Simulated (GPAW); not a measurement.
**A GW chain in GPAW: CaBr2 (2H monolayer)**

Wanted: ground state, empty states, screening and self-energy for CaBr2 (2H monolayer).

Method: PBE and many-body steps on it, plane waves, in GPAW 26.7.0.

**1. Starting point**

The cell holds 3 atoms: 1 Ca and 2 Br. Cell: a = 3.783 Å, b = 3.783 Å, c = 14.700 Å, α = 90.0°, β = 90.0°, γ = 120.0°. Vacuum lies along c.

The start is a generated structure, not a measured one.

**2. Relaxation**

This step: GPAW 26.7.0; DFT, PBE, plane waves, PAW.

A relaxation at this level of theory: leftover forces would pass straight into the levels.

File run.py:

```python
import json
import numpy as np
from gpaw.mpi import world
from ase import Atoms
from ase.constraints import FixSymmetry
from ase.filters import FrechetCellFilter
from ase.optimize import BFGS
from gpaw import GPAW, PW, FermiDirac

atoms = Atoms(['Ca', 'Br', 'Br'],
    cell=[[3.7826340400, 0.0000000000, 0.0000000000],
      [-1.8913170200, 3.2758571719, 0.0000000000],
      [0.0000000000, 0.0000000000, 14.7000000000]],
    scaled_positions=[[0.3333333333, 0.6666666667, 0.5000000000],
      [0.6666666667, 0.3333333333, 0.6256217850],
      [0.6666666667, 0.3333333333, 0.3743782150]],
    pbc=(True, True, False))
atoms.set_constraint(FixSymmetry(atoms))
atoms.calc = GPAW(mode=PW(550),
    xc='PBE',
    kpts={'size': (9, 9, 1), 'gamma': True},
    occupations=FermiDirac(0.02),
    convergence={'density': 1e-5},
    txt='relax.txt')
steps = []
opt = BFGS(FrechetCellFilter(atoms, mask=[1, 1, 0, 0, 0, 1]), logfile='bfgs.log')
opt.attach(lambda: steps.append([atoms.get_potential_energy(), atoms.cell[:], atoms.positions.copy(), atoms.get_forces()]))
converged = opt.run(fmax=0.03, steps=50)
res = {'converged': bool(converged), 'steps': steps, 'cell': atoms.cell[:], 'frac': atoms.get_scaled_positions()}

if world.rank == 0:
    with open('result.json', 'w') as f:
        json.dump(res, f, default=lambda x: x.tolist())
```

Run with:

```sh
$ mpirun -n 8 gpaw python run.py
```

Numbers of over 12 decimals in the logs are rounded to 6 here.

Output:

```text
Step     Time          Energy          fmax
BFGS:    0       -10.812526        1.089446
BFGS:    1       -10.845343        1.001277
BFGS:    2       -11.048025        0.347802
[...]
BFGS:    6       -11.080212        0.095224
BFGS:    7       -11.082121        0.029769
```

The job ended after 34 s (8 MPI ranks of Arm Neoverse V1, shared host; peak memory 1.7 GiB; 4.5 min of CPU time).

Relaxation path:

```tsv
step	energy less that of the first step (eV)	largest force (eV/Å)
1	0.0000	0.0302
2	-0.0328	0.0635
3	-0.2355	0.3478
4	-0.2442	0.3547
5	-0.2512	0.3207
6	-0.2607	0.2169
7	-0.2677	0.0722
8	-0.2696	0.0007
```

The atoms that moved most (Å):

```tsv
atom	dx	dy	dz	length
Br3	0.000	0.000	0.091	0.091
Br2	0.000	0.000	-0.091	0.091
```

The relaxed structure:

```xyz
3
Lattice="4.1246 0.0000 0.0000 -2.0623 3.5720 0.0000 0.0000 0.0000 14.7000" Properties=species:S:1:pos:R:3
Ca    0.0000    2.3813    7.3500
Br    2.0623    1.1907    9.1054
Br    2.0623    1.1907    5.5946
```

**3. Ground state**

The ground-state density comes first.

File run.py:

```python
import json
import numpy as np
from gpaw.mpi import world
from ase import Atoms
from gpaw import GPAW, PW, FermiDirac

atoms = Atoms(['Ca', 'Br', 'Br'],
    cell=[[4.1245502479, 0.0000000000, 0.0000000000],
      [-2.0622751240, 3.5719652939, 0.0000000000],
      [0.0000000000, 0.0000000000, 14.7000000000]],
    scaled_positions=[[0.3333333333, 0.6666666667, 0.5000000000],
      [0.6666666667, 0.3333333333, 0.6194123456],
      [0.6666666667, 0.3333333333, 0.3805876544]],
    pbc=(True, True, False))
calc = GPAW(mode=PW(450),
    xc='PBE',
    kpts={'size': (9, 9, 1), 'gamma': True},
    occupations=FermiDirac(0.001),
    nbands=-7,
    convergence={'density': 1e-6, 'bands': -3},
    maxiter=100,
    txt='gs.txt')
atoms.calc = calc
res = {'energy': atoms.get_potential_energy()}
kpts = calc.get_ibz_k_points()
res['kpts'] = kpts
res['eigenvalues'] = [calc.get_eigenvalues(kpt=k) for k in range(len(kpts))]
res['n_electrons'] = calc.get_number_of_electrons()
calc.write('gs.gpw')

if world.rank == 0:
    with open('result.json', 'w') as f:
        json.dump(res, f, default=lambda x: x.tolist())
```

Run with:

```sh
$ mpirun -n 8 gpaw python run.py
```

Output:

```text
__  _  _
 | _ |_)|_||  |
 |__||  | ||/\| - 26.7.0

Input parameters:
  mode=PW(ecut=450.000000),
  convergence={'density': 1e-06, 'bands': -3},
  kpts=MonkhorstPack(size=(9, 9, 1), gamma=True),
  maxiter=100,
  nbands=-7,
  occupations=Occupations(name='fermi-dirac', width=0.001, fixmagmom=False),
  xc=XC(name='PBE')
  [... matrices ...]
Diagonalizing LCAO Hamiltonian
Converting LCAO to pw mode

            Br

        Ca

            Br

Atoms  # Å, Bohr magnetons
|   | symbol |         x |        y |        z |    initial magnetic moments |
| 0 |     Ca | -0.000000 | 2.381310 | 7.350000 | ( 0.0000,  0.0000,  0.0000) |
| 1 |     Br |  2.062275 | 1.190655 | 9.105361 | ( 0.0000,  0.0000,  0.0000) |
| 2 |     Br |  2.062275 | 1.190655 | 5.594639 | ( 0.0000,  0.0000,  0.0000) |

Unit cell  # Å
| periodic |         x |        y |         z |   lengths |     angles |
|      yes |  4.124550 | 0.000000 |  0.000000 |  4.124550 |  90.000000 |
|      yes | -2.062275 | 3.571965 |  0.000000 |  4.124550 |  90.000000 |
|       no |  0.000000 | 0.000000 | 14.700000 | 14.700000 | 120.000000 |

Number of symmetries: 12
Symmetry operations  # r_c * U_cc + t_c -> r_c
|    | kind |            matrix            |
|  0 |  σ   |  1, 1, 0,  0,-1, 0,  0, 0, 1 |
|  1 |  C2  |  1, 1, 0,  0,-1, 0,  0, 0,-1 |
|  2 |  E   |  1, 0, 0,  0, 1, 0,  0, 0, 1 |
|  3 |  σ   |  1, 0, 0,  0, 1, 0,  0, 0,-1 |
|  4 |  C3  |  0, 1, 0, -1,-1, 0,  0, 0, 1 |
|  5 |  S3  |  0, 1, 0, -1,-1, 0,  0, 0,-1 |
|  6 |  σ   |  0,-1, 0, -1, 0, 0,  0, 0, 1 |
|  7 |  C2  |  0,-1, 0, -1, 0, 0,  0, 0,-1 |
|  8 |  σ   | -1, 0, 0,  1, 1, 0,  0, 0, 1 |
|  9 |  C2  | -1, 0, 0,  1, 1, 0,  0, 0,-1 |
| 10 |  C3  | -1,-1, 0,  1, 0, 0,  0, 0, 1 |
| 11 |  S3  | -1,-1, 0,  1, 0, 0,  0, 0,-1 |

BZ-sampling:
  Number of BZ points: 81
  Number of IBZ points: 12

  Monkhorst-Pack size: [9, 9, 1]
  Monkhorst-Pack shift: [0, 0, 0]

K-points  # in reciprocal-cell coordinates
|     |                                coordinates |     weight |
|   0 | (  0.00000000,   0.00000000,   0.00000000) | 0.01234568 |
|   1 | (  0.11111111,   0.00000000,   0.00000000) | 0.07407407 |
|   2 | (  0.22222222,  -0.11111111,   0.00000000) | 0.07407407 |
|   3 | (  0.22222222,   0.00000000,   0.00000000) | 0.07407407 |
|   4 | (  0.33333333,  -0.11111111,   0.00000000) | 0.14814815 |
|   5 | (  0.33333333,   0.00000000,   0.00000000) | 0.07407407 |
|   6 | (  0.33333333,   0.33333333,   0.00000000) | 0.02469136 |
|   7 | (  0.44444444,  -0.22222222,   0.00000000) | 0.07407407 |
|   8 | (  0.44444444,  -0.11111111,   0.00000000) | 0.14814815 |
|   9 | (  0.44444444,   0.00000000,   0.00000000) | 0.07407407 |
| ... |                                            |            |
|  11 | (  0.44444444,   0.44444444,   0.00000000) | 0.07407407 |

Plane wave coefficients: 4725
Cutoff: 450.000000 eV

Spin-components: 1 (collinear spins)
Bands:           19
Projectors:      15
Spin-degeneracy: 2
Datatype:        complex128

  Storage: CPU
  Wave functions: 17_236_800 bytes (2_154_600 per core)
  Projectors: 19_958_400 bytes (2_494_800 per core)
  [... matrices ...]
Parallelization:
  kpt:    4
  domain: 2
  band:   1

Density:
  Valence electrons: 24.0
  Components: 1
  Grid points: [21 21 72]
  Charge: 0.0  # |e|

Potential:
  Grid points: [21 21 72]

species:
  Ca:
    name:    Calcium
    Z:       20.0
    valence: 10
    core:    10
    charge:  0.0  # [|e|]
    compensation charges:
      type: gauss
      rc: 0.37  # [Å]
      lmax: 2
    cutoffs:
      filter: 2.10  # [Å]
      core: 1.17  # [Å]
    projectors
    | kind |    occ | energy [eV] | rcut [Å] |
    |   3s |  2.000 |     -47.086 |    1.175 |
    |   4s |  2.000 |      -3.766 |    1.175 |
    |   3p |  6.000 |     -28.008 |    1.154 |
    |    p |        |      -0.797 |    1.154 |
    |    d |        |       0.000 |    0.937 |

    Using partial waves for Ca as LCAO basis

  Br:
    name:    Bromine
    Z:       35.0
    valence: 7
    core:    28
    charge:  0.0  # [|e|]
    compensation charges:
      type: gauss
      rc: 0.35  # [Å]
      lmax: 2
    cutoffs:
      filter: 1.98  # [Å]
      core: 2.38  # [Å]
    projectors
    | kind |    occ | energy [eV] | rcut [Å] |
    |   4s |  2.000 |     -20.121 |    1.111 |
    |   4p |  5.000 |      -7.861 |    1.111 |
    |    s |        |       7.091 |    1.111 |
    |    p |        |      19.351 |    1.111 |
    |    d |        |       0.000 |    1.111 |

    Using partial waves for Br as LCAO basis

Reference energy: -160315.364691  # eV

eigensolver:
  PPCG
  Converge bands: -3
  niter=2

density mixing:
  MSR1-Mixer
  Pratt-step length: 0.05
  Maximum mixing coefficient: 0.75
  Old densities: 10
  SVD Regularization: 0.005
  Good broyden scale: 1.0
  Trust region scale: 1.0
  Backstep threshold: 4.0
  History deletion threshold: 6.0
  Fourier metric: weight=20.0, sigma=0.015

occupation numbers:
  Fermi-Dirac:
    width: 0.0010  # eV

poisson solver:
  ecut: 3600.000000  # eV

xc functional:
  name: PBE with 2 nearest neighbor stencil

Initialization done in: 0.836 s

convergence criteria:
- Maximum integral of absolute [dens]ity change: 1e-06 electrons / valence electron
- Maximum [total energy] change in last 3 cyles: 0.0005 eV / valence electron
- Maximum integral of absolute [eigenst]ate change: 4e-08 eV^2 / valence electron
maximum number of iterations: 100

SCF iterations
|iter     |     time |      energy | eigst |  dens |
|iter:   1|  |  -11.027591 | +1.42 |       |
|iter:   2|  |  -11.106522 | +0.41 | -1.28 |
|iter:   3|  |  -11.077317 | -0.46 | -1.33 |
|iter:   4|  |  -11.086782 | -1.15 | -1.60 |
|iter:   5|  |  -11.072442 | -1.17 | -1.84 |
|iter:   6|  |  -11.071381 | -1.66 | -2.39 |
|iter:   7|  |  -11.071275c| -2.27 | -2.82 |
|iter:   8|  |  -11.071249c| -3.21 | -3.21 |
|iter:   9|  |  -11.071249c| -4.06 | -4.01 |
|iter:  10|  |  -11.071250c| -4.76 | -4.42 |
|iter:  11|  |  -11.071250c| -5.45 | -5.33 |
|iter:  12|  |  -11.071250c| -6.08 | -5.85 |
|iter:  13|  |  -11.071250c| -6.67 | -6.79c|
|iter:  14|  |  -11.071250c| -7.22 | -7.31c|
|iter:  15|  |  -11.071250c| -7.63c| -8.03c|

Converged in 15 steps
SCF loop duration: 5.066 s (0.338 s/step)
Energy contributions relative to reference atoms: (reference = -160315.364691)
  [... matrices ...]
Energy contributions:
  Kinetic:          13.636187
  Coulomb:         -12.156907
  Zero:             -0.581367
  External:          0.000000
  Xc:              -11.969162
  Entropy:          -0.000000
  Spinorbit:         0.000000
  ----------------------------
  Free energy:     -11.071250
  Extrapolated:    -11.071250

dipole moment: (0.152713, -0.088176, -0.000021)  # |e|*Ang

Fermi level: -1.599
Eigenvalues  # (at kpt = [0.000, 0.000, 0.000])
| band index |      eig [eV] | occ [0-2] |
|          0 |       -43.045 |     2.000 |
|        ... |               |           |
|          4 |       -16.786 |     2.000 |
|          5 |       -16.442 |     2.000 |
|          6 |        -5.947 |     2.000 |
|          7 |        -4.310 |     2.000 |
|          8 |        -4.310 |     2.000 |
|          9 |        -4.002 |     2.000 |
|         10 |        -4.002 |     2.000 |
|         11 |        -3.998 |     2.000 |
|         12 |         0.791 |     0.000 |
|         13 |         1.472 |     0.000 |
|         14 |         1.847 |     0.000 |
|         15 |         1.847 |     0.000 |
|         16 |         2.136 |     0.000 |
|         17 |         2.136 |     0.000 |
|         18 |         2.701 |     0.000 |

Gap: 4.216 eV
Transition (v -> c):
  (s=0, k=11, n=11, [0.44, 0.44, 0.00]) -> (s=0, k=9, n=12, [0.44, 0.00, 0.00])
Direct/indirect transitions are different
Direct gap: 4.220 eV
Transition at: (s=0, k=9, n=11, [0.44, 0.00, 0.00])
vacuum-level: 3.738  # V
# Writing to gs.gpw (mode='')
  [... matrices ...]
```

Elapsed: 7.8 s, on 8 MPI ranks; peak memory 1.3 GiB; 62 s of CPU time.

Numbers from this step:

- total energy: -11.07 eV
- gap: 4.216 eV
- k of the valence top: 0.4444, 0.4444, 0
- k of the conduction bottom: 0.4444, 0, 0
- least direct gap: 4.220 eV

The gap is indirect, with the least direct gap 0.003 eV higher.

**4. Bands along the symmetry lines**

Levels along a band path, at the cheap level, show where the edges lie and whether the meshes to come will hold them.

File run.py:

```python
import json
import numpy as np
from gpaw.mpi import world
from gpaw import GPAW

path = [[0.000000, 0.000000, 0.000000],
    [0.062500, 0.000000, 0.000000],
    [0.125000, 0.000000, 0.000000],
    [0.187500, 0.000000, 0.000000],
    [0.250000, 0.000000, 0.000000],
    [0.312500, 0.000000, 0.000000],
    [0.375000, 0.000000, 0.000000],
    [0.437500, 0.000000, 0.000000],
    [0.500000, 0.000000, 0.000000],
    [0.479167, 0.041667, 0.000000],
    [0.458333, 0.083333, 0.000000],
    [0.437500, 0.125000, 0.000000],
    [0.416667, 0.166667, 0.000000],
    [0.395833, 0.208333, 0.000000],
    [0.375000, 0.250000, 0.000000],
    [0.354167, 0.291667, 0.000000],
    [0.333333, 0.333333, 0.000000],
    [0.291667, 0.291667, 0.000000],
    [0.250000, 0.250000, 0.000000],
    [0.208333, 0.208333, 0.000000],
    [0.166667, 0.166667, 0.000000],
    [0.125000, 0.125000, 0.000000],
    [0.083333, 0.083333, 0.000000],
    [0.041667, 0.041667, 0.000000],
    [0.000000, 0.000000, 0.000000]]
calc = GPAW('gs.gpw').fixed_density(kpts=path,
    symmetry='off',
    nbands=22,
    convergence={'bands': 18},
    txt='bands.txt')
res = {}
kpts = calc.get_ibz_k_points()
res['kpts'] = kpts
res['eigenvalues'] = [calc.get_eigenvalues(kpt=k) for k in range(len(kpts))]
res['n_electrons'] = calc.get_number_of_electrons()

if world.rank == 0:
    with open('result.json', 'w') as f:
        json.dump(res, f, default=lambda x: x.tolist())
```

Run with:

```sh
$ mpirun -n 8 gpaw python run.py
```

Output:

```text
Diagonalizing LCAO Hamiltonian
Converting LCAO to pw mode
convergence criteria:
- Maximum integral of absolute [eigenst]ate change: 4e-08 eV^2 / valence electron
maximum number of iterations: 100

SCF iterations
|iter     |     time |      energy | eigst |  dens |
|iter:   1|  |             | +1.70 |       |
|iter:   2|  |             | +0.73 |       |
|iter:   3|  |             | -0.32 |       |
[...]
|iter:  11|  |             | -6.46 |       |
|iter:  12|  |             | -7.15 |       |
|iter:  13|  |             | -7.58c|       |
SCF steps: 13
  __  _  _
 | _ |_)|_||  |
 |__||  | ||/\| - 26.7.0

Input parameters:
  mode=PW(ecut=450.000000),
  convergence={'bands': 18},
  gpts=array([21, 21, 72]),
  kpts=KPoints(kpts=array([[0.      , 0.      , 0.      ],
         [0.0625  , 0.      , 0.      ],
         [0.125   , 0.      , 0.      ],
         [0.1875  , 0.      , 0.      ],
[...]
[0.479167, 0.041667, 0.      ],
         [0.458333, 0.083333, 0.      ],
[...]
[0.416667, 0.166667, 0.      ],
[...]
[0.25    , 0.25    , 0.      ],
[...]
[0.125   , 0.125   , 0.      ],
         [0.083333, 0.083333, 0.      ],
         [0.041667, 0.041667, 0.      ],
         [0.      , 0.      , 0.      ]])),
  maxiter=100,
  nbands=22,
  occupations=Occupations(name='fermi-dirac', width=0.001, fixmagmom=False),
  parallel={},
  symmetry=Symmetry(point_group=False, time_reversal=False),
  xc=XC(name='PBE')
  [... matrices ...]
timing:  # [seconds]
  Total: 0.028  # ━━━━━━━━━━━━━━━━━━━━━━━━━━━━━━━━━━━━━━━━━━━━━━━━━━━━━━━━━━━
```

The job ended after 11 s (8 MPI ranks; peak memory 1.4 GiB; 84 s of CPU time).

Numbers from this step:

* gap: 4.203 eV
* k of the valence top: 0.4375, 0.125, 0
* k of the conduction bottom: 0.5, 0, 0
* least direct gap: 4.203 eV

The gap is 4.203 eV, −0.014 eV from the run before at this level.

Electronic bands along the path, in eV, zero at the top of the highest filled band:

```tsv
point	band 9	band 10	band 11	band 12	band 13	band 14	band 15	band 16
Γ	-0.42	-0.11	-0.11	-0.10	4.68	5.37	5.74	5.74
halfway	-0.87	-0.48	-0.36	-0.04	4.55	5.89	6.04	6.10
M	-1.48	-0.58	-0.55	0.00	4.20	6.18	6.51	6.51
halfway	-1.43	-0.90	-0.77	0.00	4.43	6.20	6.43	6.63
K	-1.40	-1.37	-0.96	0.00	4.70	5.92	6.64	6.70
halfway	-0.98	-0.61	-0.50	-0.02	4.53	5.96	6.00	6.31
Γ	-0.42	-0.11	-0.11	-0.10	4.68	5.37	5.74	5.74
```

**5. Empty states on the mesh, 6×6×1 mesh, 361 bands**

The sums over transitions need many empty states on a uniform mesh; this step solves for them.

File run.py:

```python
import json
import numpy as np
from gpaw.mpi import world
from gpaw import GPAW

calc = GPAW('gs.gpw').fixed_density(kpts={'size': (6, 6, 1), 'gamma': True},
    parallel={'domain': 1, 'band': 1},
    txt='nscf.txt')
calc.diagonalize_full_hamiltonian(nbands=361)
calc.write('full.gpw', mode='all')
res = {}
kpts = calc.get_ibz_k_points()
res['kpts'] = kpts
res['eigenvalues'] = [calc.get_eigenvalues(kpt=k) for k in range(len(kpts))]
res['n_electrons'] = calc.get_number_of_electrons()

if world.rank == 0:
    with open('result.json', 'w') as f:
        json.dump(res, f, default=lambda x: x.tolist())
```

Run with:

```sh
$ mpirun -n 7 gpaw python run.py
```

Output:

```text
Diagonalizing LCAO Hamiltonian
Converting LCAO to pw mode
convergence criteria:
- Maximum integral of absolute [eigenst]ate change: 4e-08 eV^2 / valence electron
maximum number of iterations: 100

SCF iterations
|iter     |     time |      energy | eigst |  dens |
|iter:   1|  |             | +1.44 |       |
|iter:   2|  |             | +0.45 |       |
|iter:   3|  |             | -0.35 |       |
[...]
|iter:  15|  |             | -6.70 |       |
|iter:  16|  |             | -7.17 |       |
|iter:  17|  |             | -7.53c|       |
SCF steps: 17
  __  _  _
 | _ |_)|_||  |
 |__||  | ||/\| - 26.7.0

Input parameters:
  mode=PW(ecut=450.000000),
  convergence={'density': 1e-06, 'bands': -3},
  gpts=array([21, 21, 72]),
  kpts=MonkhorstPack(size=(6, 6, 1), gamma=True),
  maxiter=100,
  nbands=19,
  occupations=Occupations(name='fermi-dirac', width=0.001, fixmagmom=False),
  parallel={'domain': 1, 'band': 1},
  xc=XC(name='PBE')
Matrix size: 4725x4725
# Writing to full.gpw (mode='all')
  [... matrices ...]

timing:  # [seconds]
  Total: 100.358  # ━━━━━━━━━━━━━━━━━━━━━━━━━━━━━━━━━━━━━━━━━━━━━━━━━━━━━━━━━
```

The job ended after 1.8 min (7 MPI ranks; peak memory 11 GiB; 12 min of CPU time).

Numbers from this step:

```
gap                                                           : 4.203 eV
k of the valence top                                          : 0.5, 0.5, 0
k of the conduction bottom                                    : 0.5, 0.5, 0
least direct gap                                              : 4.203 eV
k points computed                                             : 7
lowest point of the top converged band, above the valence top : 80.7142 eV
```

On this mesh the gap is 4.203 eV.

[end of part 1 of 2]

[Paths, hosts, dates, memory and timing lines, banners, echoed tables and standing remarks are left out of the program output.]

[Logs are printed without paths, hosts, clocks, repeated set-up lines and the standing remarks that a program may print on its own settings, such as how far it seeks lower states.]

[Runs of the session that timed out or met a known fault of the program may be left out.]

[Hosts, paths, dates, database ids (printed as entryN), source tags and the programs' standing remarks are cut or masked in the printed files.]
